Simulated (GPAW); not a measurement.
# Calculated records

```xyz
16
Lattice="0.000 5.764 5.764 5.764 0.000 5.764 5.764 5.764 0.000" Properties=species:S:1:pos:R:3 pbc="T T T" subject="Core-hole calculation of the P K edge in zinc-blende (GaP)₁₋ₓ(InP)ₓ at x = 0.75" method="X-ray absorption from dipole matrix elements to empty bands, plane-wave PAW LDA (and 2 further levels or steps)" program="GPAW 26.7.0" settings_of_one_run="absorber element P, edge K, core hole XCH, cutoff 400 eV, 3×3×3 k-mesh, smearing width 0.04 eV, charge keyword -1 e, hole distance 8.152 Å, k mesh spectrum 4×4×4, empty bands 196, core width tabulated 0.53 eV" cost="6 runs, 23 min in all on 4 MPI ranks of Arm Neoverse V2, shared host (the runs of this entry)" absorber_and_edge="P K, atom 6 of the ground-state input (counted from 1)" surroundings="1 Ga at 2.40 Å and 3 In at 2.53 Å (distorted tetrahedral)" highest_intensity_below_16_ev="4.0 eV above the zero, height 2.15" photon_energy_of_the_zero_with_the_added_terms="2131.1 eV (raw 2146.9 eV; LDA puts this hole about 8 eV below PBE, itself good to a few eV)"
In    5.773   11.525    5.772
P     1.449    1.447    1.443
In    8.646    2.889    5.757
P     4.325    4.320    1.442
In    2.893    5.762    8.643
P     4.274    1.488    4.388
In    5.763    2.876    2.891
P     7.152    4.382    4.374
In    5.772    8.646    2.895
P     1.508    4.274    4.385
In    8.651    5.770    8.646
P     4.382    7.151    4.385
Ga    2.889    2.881    5.765
P     4.336    4.317    7.106
Ga    5.770    5.763    5.765
P     7.208    7.207    7.105
```

[Logs are printed without paths, hosts, clocks, repeated set-up lines and the standing remarks that a program may print on its own settings, such as how far it seeks lower states.]

[Hosts, paths, dates, database ids (printed as entryN), source tags and the programs' standing remarks are cut or masked in the printed files.]

[Lists of maxima count a maximum above −3 eV only where it reaches 4 % of the highest in the window and stands out from its surroundings by 2 % of it (1.5 % where it reaches 55 %); shoulders and weaker maxima are passed over, and of the rest the first, up to two pre-edge ones and the few strongest are named.]
